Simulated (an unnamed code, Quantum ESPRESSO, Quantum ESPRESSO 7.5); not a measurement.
# Evanescent states of KTaO3, cubic perovskite type, lattice constant set to 3.851 Å

Aim: how fast states decay in the gap of KTaO3, cubic perovskite type, lattice constant set to 3.851 Å.

Method: plane-wave DFT, LDA, JTH PAW pseudopotentials (cross-check by the unnamed code with PAW datasets), in Quantum ESPRESSO 7.5.

**1. The starting structure**

It takes space group Pm-3m (No. 221, cubic). The conventional cell has a = 3.851 Å, b = 3.851 Å, c = 3.851 Å, α = 90.00°, β = 90.00°, γ = 90.00°. Nearest to K lie 12 O at 2.72 Å. Nearest to O lie 2 Ta at 1.93 Å and 4 K at 2.72 Å. Nearest to Ta lie 6 O at 1.93 Å. Farther neighbours and most contacts between anions are not listed.

**2. Ground state**

pwcond needs a cell whose third axis lies along the current and stands perpendicular to the other two.

File scf.in:

```
&control
  prefix = 'scf'
  outdir = './out'
  pseudo_dir = './pseudo'
  calculation = 'scf'
  tprnfor = .true.
/
&system
  ibrav = 0
  nat = 5
  ntyp = 3
  ecutwfc = 45
  ecutrho = 360
  occupations = 'fixed'
  nbnd = 24
/
&electrons
  conv_thr = 1e-09
  mixing_beta = 0.6
  electron_maxstep = 120
/
ATOMIC_SPECIES
  K   39.0983  K.LDA_PW-JTH.UPF
  O   15.9990  O.LDA_PW-JTH.UPF
  Ta  180.9479  Ta.LDA_PW-JTH.UPF
CELL_PARAMETERS angstrom
  3.85100000000000 0.00000000000000 0.00000000000000
  0.00000000000000 3.85100000000000 0.00000000000000
  0.00000000000000 0.00000000000000 3.85100000000000
ATOMIC_POSITIONS crystal
  K   0.000000000000 0.000000000000 0.000000000000
  O   0.500000000000 0.500000000000 0.000000000000
  Ta  0.500000000000 0.500000000000 0.500000000000
  O   0.500000000000 0.000000000000 0.500000000000
  O   0.000000000000 0.500000000000 0.500000000000
K_POINTS automatic
  6 6 6 0 0 0
```

The run is started by

```bash
> OMP_NUM_THREADS=1 mpirun -n 2 pw.x -nk 2 -in scf.in > scf.out
```

Output:

```text
Program PWSCF v.7.5 starts
[citation notice left out]

     Parallel version (MPI & OpenMP), running on       2 processor cores
     Number of MPI processes:                 2
     Threads/MPI process:                     1

     MPI processes distributed on     1 nodes
[...]
Current dimensions of program PWSCF are:
     Max number of different atomic species (ntypx) = 10
     Max number of k-points (npk) =  40000
     Max angular momentum in pseudopotentials (lmaxx) =  4
     file K.LDA_PW-JTH.UPF: wavefunction(s)  3S 4S 3P 4P 0D renormalized
     file O.LDA_PW-JTH.UPF: wavefunction(s)  0S 2P 0P renormalized
     file Ta.LDA_PW-JTH.UPF: wavefunction(s)  5S 6S 5P 6P 5D 0D renormalized
     Message from routine setup:
     using ibrav=0 with symmetry is DISCOURAGED, use correct ibrav instead

     K-points division:     npool     =       2
     Subspace diagonalization in iterative solution of the eigenvalue problem:
     a serial algorithm will be used

     G-vector sticks info
     --------------------
     sticks:   dense  smooth     PW     G-vecs:    dense   smooth      PW
     Sum        1513     757    241                44299    15659    2721

     Using Slab Decomposition

     bravais-lattice index     =            0
     lattice parameter (alat)  =       7.2773  a.u.
     unit-cell volume          =     385.4048 (a.u.)^3
     number of atoms/cell      =            5
     number of atomic types    =            3
     number of electrons       =        40.00
     number of Kohn-Sham states=           24
     kinetic-energy cutoff     =      45.0000  Ry
     charge density cutoff     =     360.0000  Ry
     scf convergence threshold =      1.0E-09
     mixing beta               =       0.6000
     number of iterations used =            8  plain     mixing
     Exchange-correlation= SLA PW NOGX NOGC
                           (   1   4   0   0   0   0   0)

     celldm(1)=   7.277335  celldm(2)=   0.000000  celldm(3)=   0.000000
     celldm(4)=   0.000000  celldm(5)=   0.000000  celldm(6)=   0.000000

     crystal axes: (cart. coord. in units of alat)
               a(1) = (   1.000000   0.000000   0.000000 )
               a(2) = (   0.000000   1.000000   0.000000 )
               a(3) = (   0.000000   0.000000   1.000000 )

     reciprocal axes: (cart. coord. in units 2 pi/alat)
               b(1) = (  1.000000  0.000000  0.000000 )
               b(2) = (  0.000000  1.000000  0.000000 )
               b(3) = (  0.000000  0.000000  1.000000 )

     PseudoPot. # 1 for K  read from file:
     ./pseudo/K.LDA_PW-JTH.UPF
     Pseudo is Projector augmented-wave + core cor, Zval =  9.0
     Generated using ATOMPAW code
     Shape of augmentation charge: SINC**2
     Using radial grid of 1013 points,  5 beta functions with:
                l(1) =   0
                l(2) =   0
                l(3) =   1
                l(4) =   1
                l(5) =   2
     Q(r) pseudized with 0 coefficients

     PseudoPot. # 2 for O  read from file:
     ./pseudo/O.LDA_PW-JTH.UPF
     Pseudo is Projector augmented-wave + core cor, Zval =  6.0
     Generated using ATOMPAW code
     Shape of augmentation charge: SINC**2
     Using radial grid of  943 points,  4 beta functions with:
                l(1) =   0
                l(2) =   0
                l(3) =   1
                l(4) =   1
     Q(r) pseudized with 0 coefficients

     PseudoPot. # 3 for Ta read from file:
     ./pseudo/Ta.LDA_PW-JTH.UPF
     Pseudo is Projector augmented-wave + core cor, Zval = 13.0
     Generated using ATOMPAW code
     Shape of augmentation charge: SINC**2
     Using radial grid of 1120 points,  6 beta functions with:
                l(1) =   0
                l(2) =   0
                l(3) =   1
                l(4) =   1
                l(5) =   2
                l(6) =   2
     Q(r) pseudized with 0 coefficients

     atomic species   valence    mass     pseudopotential
     K                 9.00    39.09830     K ( 1.00)
     O                 6.00    15.99900     O ( 1.00)
     Ta               13.00   180.94790     Ta( 1.00)

     48 Sym. Ops., with inversion, found

   Cartesian axes

     site n.     atom                  positions (alat units)
         1        K      tau(   1) = (   0.0000000   0.0000000   0.0000000  )
         2        O      tau(   2) = (   0.5000000   0.5000000   0.0000000  )
         3        Ta     tau(   3) = (   0.5000000   0.5000000   0.5000000  )
         4        O      tau(   4) = (   0.5000000   0.0000000   0.5000000  )
         5        O      tau(   5) = (   0.0000000   0.5000000   0.5000000  )

     number of k points=    20
                       cart. coord. in units 2pi/alat
        k(    1) = (   0.0000000   0.0000000   0.0000000), wk =   0.0092593
        k(    2) = (   0.0000000   0.0000000   0.1666667), wk =   0.0555556
        k(    3) = (   0.0000000   0.0000000   0.3333333), wk =   0.0555556
        k(    4) = (   0.0000000   0.0000000  -0.5000000), wk =   0.0277778
        k(    5) = (   0.0000000   0.1666667   0.1666667), wk =   0.1111111
        k(    6) = (   0.0000000   0.1666667   0.3333333), wk =   0.2222222
        k(    7) = (   0.0000000   0.1666667  -0.5000000), wk =   0.1111111
        k(    8) = (   0.0000000   0.3333333   0.3333333), wk =   0.1111111
        k(    9) = (   0.0000000   0.3333333  -0.5000000), wk =   0.1111111
        k(   10) = (   0.0000000  -0.5000000  -0.5000000), wk =   0.0277778
[...]
k(   20) = (  -0.5000000  -0.5000000  -0.5000000), wk =   0.0092593

     Dense  grid:    44299 G-vectors     FFT dimensions: (  45,  45,  45)

     Smooth grid:    15659 G-vectors     FFT dimensions: (  32,  32,  32)

     Estimated max dynamical RAM per process >     106.87 MB

     Estimated total dynamical RAM >     202.93 MB

     Check: negative core charge=   -0.000003

     Initial potential from superposition of free atoms

     starting charge      39.9836, renormalised to      40.0000
     Starting wfcs are   55 randomized atomic wfcs
     Checking if some PAW data can be deallocated...

     total cpu time spent up to now is        1.9 secs

     per-process dynamical memory:    48.5 Mb

     Self-consistent Calculation

     iteration #  1     ecut=    45.00 Ry     beta= 0.60
     Davidson diagonalization with overlap
     ethr =  1.00E-02,  avg # of iterations =  2.5

     total cpu time spent up to now is        2.4 secs

     total energy              =    -940.65409587 Ry
     estimated scf accuracy    <       1.62604890 Ry

     iteration #  2     ecut=    45.00 Ry     beta= 0.60
[...]
total energy              =    -940.97498955 Ry
     estimated scf accuracy    <       2.04065417 Ry

     iteration #  3     ecut=    45.00 Ry     beta= 0.60
[...]
total energy              =    -941.41190755 Ry
     estimated scf accuracy    <       0.02466304 Ry

     iteration #  4     ecut=    45.00 Ry     beta= 0.60
[...]
total energy              =    -941.41102370 Ry
     estimated scf accuracy    <       0.01315303 Ry

     iteration #  5     ecut=    45.00 Ry     beta= 0.60
[...]
total energy              =    -941.41481542 Ry
     estimated scf accuracy    <       0.00341281 Ry

     iteration #  6     ecut=    45.00 Ry     beta= 0.60
[...]
total energy              =    -941.41479018 Ry
     estimated scf accuracy    <       0.00054697 Ry

     iteration #  7     ecut=    45.00 Ry     beta= 0.60
[...]
total energy              =    -941.41501614 Ry
     estimated scf accuracy    <       0.00009396 Ry

     iteration #  8     ecut=    45.00 Ry     beta= 0.60
[...]
total energy              =    -941.41497163 Ry
     estimated scf accuracy    <       0.00008602 Ry

     iteration #  9     ecut=    45.00 Ry     beta= 0.60
[...]
total energy              =    -941.41499415 Ry
     estimated scf accuracy    <       0.00000233 Ry

     iteration # 10     ecut=    45.00 Ry     beta= 0.60
[...]
total energy              =    -941.41499429 Ry
     estimated scf accuracy    <       0.00000158 Ry

     iteration # 11     ecut=    45.00 Ry     beta= 0.60
[...]
total energy              =    -941.41499423 Ry
     estimated scf accuracy    <       0.00000031 Ry

     iteration # 12     ecut=    45.00 Ry     beta= 0.60
[...]
total energy              =    -941.41499436 Ry
     estimated scf accuracy    <       0.00000005 Ry

     iteration # 13     ecut=    45.00 Ry     beta= 0.60
[...]
total energy              =    -941.41499436 Ry
     estimated scf accuracy    <       0.00000002 Ry

     iteration # 14     ecut=    45.00 Ry     beta= 0.60
[...]
End of self-consistent calculation

          k = 0.0000 0.0000 0.0000 (  1935 PWs)   bands (ev):

   -57.0721 -23.7453 -23.7453 -23.7453 -16.9877  -7.7846  -7.0435  -7.0435
    -0.7795  -0.7795  -0.7795   7.5065   7.5065   7.5065   8.6094   8.6094
     8.6094   9.3137   9.3137   9.3137  12.0892  12.0892  12.0892  17.1045

          k = 0.0000 0.0000 0.1667 (  1975 PWs)   bands (ev):

   -57.0718 -23.7835 -23.7438 -23.7438 -16.9734  -7.7210  -7.0350  -6.8228
    -0.7659  -0.7659  -0.7161   6.7971   7.4194   7.4194   8.1745   8.1745
     8.4489   8.4789   9.1872   9.1872  12.1411  13.0364  13.0364  17.6165

          k = 0.0000 0.0000 0.3333 (  1964 PWs)   bands (ev):

   -57.0711 -23.8583 -23.7407 -23.7407 -16.9452  -7.7286  -7.0178  -6.1486
    -0.7385  -0.7385  -0.5876   4.9760   7.1609   7.1609   7.6236   7.6236
     7.7093   8.1533   9.0949   9.0949  12.2496  14.6777  14.6777  17.9463

          k = 0.0000 0.0000-0.5000 (  1984 PWs)   bands (ev):

   -57.0708 -23.8951 -23.7391 -23.7391 -16.9311  -7.7588  -7.0091  -5.7148
    -0.7249  -0.7249  -0.5225   4.0224   6.9800   6.9800   7.4594   7.4728
     7.4728   8.0159   9.0652   9.0652  12.3064  15.5181  15.5181  17.9534

          k = 0.0000 0.1667 0.1667 (  1949 PWs)   bands (ev):

   -57.0715 -23.7825 -23.7809 -23.7422 -16.9614  -7.6116  -6.8881  -6.7757
    -0.7831  -0.7486  -0.6591   6.5964   6.8462   7.3275   7.4138   7.8662
     8.3695   8.5626   8.8617   8.9528  12.9872  13.1631  13.6224  18.0021

          k = 0.0000 0.1667 0.3333 (  1957 PWs)   bands (ev):

   -57.0708 -23.8562 -23.7782 -23.7391 -16.9374  -7.5627  -6.8398  -6.1707
    -0.7602  -0.7139  -0.6007   4.9662   6.2128   6.9214   7.0620   7.3890
     7.9959   8.4802   8.7997   8.8357  13.1561  14.7062  14.9616  18.4874

[...]
highest occupied, lowest unoccupied level (ev):     9.8660   12.0892

!    total energy              =    -941.41499436 Ry
     total all-electron energy =      -941.414994 Ry
     estimated scf accuracy    <          2.9E-10 Ry

     The total energy is the sum of the following terms:
     one-electron contribution =     -55.50063828 Ry
     hartree contribution      =      55.22744768 Ry
     xc contribution           =     -56.71895677 Ry
     ewald contribution        =    -214.75765437 Ry
     one-center paw contrib.   =    -669.66519262 Ry

     convergence has been achieved in  14 iterations

     Forces acting on atoms (cartesian axes, Ry/au):

     atom    1 type  1   force =     0.00000000    0.00000000    0.00000000
     atom    2 type  2   force =     0.00000000    0.00000000    0.00000000
     atom    3 type  3   force =     0.00000000    0.00000000    0.00000000
     atom    4 type  2   force =     0.00000000    0.00000000    0.00000000
     atom    5 type  2   force =     0.00000000    0.00000000    0.00000000

     Total force =     0.000000     Total SCF correction =     0.000000

[...]
=------------------------------------------------------------------------------=
   JOB DONE.
=------------------------------------------------------------------------------=
```

Elapsed: 12 s, on 2 MPI ranks of Intel Xeon Platinum 8488C (Sapphire Rapids), shared host; peak memory 0.25 GiB; 23 s of CPU time.

This step gave:

- free energy: -12808.6035 eV
- valence top, on the run's zero: 9.866 eV
- conduction bottom, on the run's zero: 12.09 eV
- gap by band count: 2.223 eV

The program's own clock; routines nest. Time by routine:

| routine | wall time (s) | calls |
| --- | --- | --- |
| PWSCF | 10.71 | 1 |
| electrons | 8.67 | 1 |
| c_bands | 4.46 | 14 |
| cegterg | 3.97 | 140 |
| h_psi | 2.91 | 606 |
| vloc_psi | 2.36 | 606 |
| fftw | 2.33 | 20758 |
| sum_band | 2.08 | 14 |
| init_run | 1.62 | 1 |
| newd | 1.4 | 15 |
| PAW_pot | 0.74 | 15 |
| hinit0 | 0.53 | 1 |
| potinit | 0.48 | 1 |
| wfcinit | 0.47 | 1 |

The run needed 14 iterations to bring the estimated error under 1e-09 Ry.

(Part 1 of 4 ends here.)

[Logs are printed without paths, hosts, clocks, repeated set-up lines and the standing remarks that a program may print on its own settings, such as how far it seeks lower states.]

[Hosts, paths, dates, database ids (printed as entryN), source tags and the programs' standing remarks are cut or masked in the printed files.]

[Maps of the electrostatic potential energy from the unnamed code leave out the sawtooth potential of an applied field or a dipole correction, so their vacuum need not be flat; planar profiles and work functions include it.]
